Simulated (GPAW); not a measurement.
### B/Ti(0001): work function by functional and basis

The cell holds 5 atoms: 4 Ti and 1 B. Cell: a = 2.950 Å, b = 2.950 Å, c = 26.774 Å, α = 90.0°, β = 90.0°, γ = 60.0°. Vacuum lies along c.

- method: GPAW, PAW setups; slab in vacuum (and 2 further levels or steps)
- program: GPAW 26.7.0
- settings of one run: mode pw, cutoff 500 eV, PBE, k mesh (12, 12), fermi-dirac smearing, smearing width 0.1 eV, nbands 200, dipole on, probe 6.8 Å
- cost: 10 runs, 1.5 h in all on 1 thread of Arm Neoverse V1, shared host (the runs of this entry)
- notes: The runs had no spin polarisation, so a magnetic state, which thin layers of d-metal atoms can have, wasn’t tested. The in-plane lattice was kept as typed, which isn’t the functional’s own and leaves some strain; spin-orbit coupling and temperature are left out.
- work function, upper and lower face: 5.294 and 4.405 eV
- dipole along the normal: -0.0370 e Å

With plane waves and PBE the work function is 5.29 eV on the upper face and 4.40 eV on the lower. The two faces differ by 0.89 eV, the step that the slab's dipole makes (e p/(ε0 A) gives 0.89 eV), so the dipole layer is needed.

[Hosts, paths, dates, database ids (printed as entryN), source tags and the programs' standing remarks are cut or masked in the printed files.]
